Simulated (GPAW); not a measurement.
Planning a run of GPAW 26.7.0 on TeWS (2H monolayer). The input:

```python
import json
import numpy as np
from gpaw.mpi import world
from gpaw.response.g0w0 import G0W0

gw = G0W0('full.gpw',
    filename='gw',
    kpts=[0, 6, 9],
    bands=(11, 15),
    ecut=80.0,
    truncation='2D',
    integrate_gamma='sphere',
    q0_correction=True,
    frequencies={'type': 'nonlinear', 'domega0': 0.15, 'omega2': 15.0},
    eta=0.1,
    nblocksmax=True,
    ecut_extrapolation=True)
gw.calculate()
res = {mode: {k: v for k, v in r.items() if k != 'sigma_eskwn'}
       for mode, r in gw.all_results.items()}

if world.rank == 0:
    with open('result.json', 'w') as f:
        json.dump(res, f, default=lambda x: x.tolist())
```

```sh
mpirun -n 12 gpaw python run.py
```

The stored states that it reads are on a 12×12×1 mesh. The cell holds 3 atoms: 1 W, 1 S and 1 Te. Cell: a = 3.288 Å, b = 3.288 Å, c = 14.400 Å, α = 90.0°, β = 90.0°, γ = 120.0°. Vacuum lies along c.

Question: Estimate wall time and host memory on 12 MPI ranks of Arm Neoverse V2, shared host.

It took 7.6 min; on shared hardware allow 3.8 min to 15 min. Peak host memory was 5.7 GiB.

The screening grows as filled bands × empty bands × pairs of k points, times the square of the screening basis for the matrix.

[Paths, hosts, dates, memory and timing lines, banners, echoed tables and standing remarks are left out of the program output.]

[Logs are printed without paths, hosts, clocks, repeated set-up lines and the standing remarks that a program may print on its own settings, such as how far it seeks lower states.]

[Runs of the session that timed out or met a known fault of the program may be left out.]

[Hosts, paths, dates, database ids (printed as entryN), source tags and the programs' standing remarks are cut or masked in the printed files.]
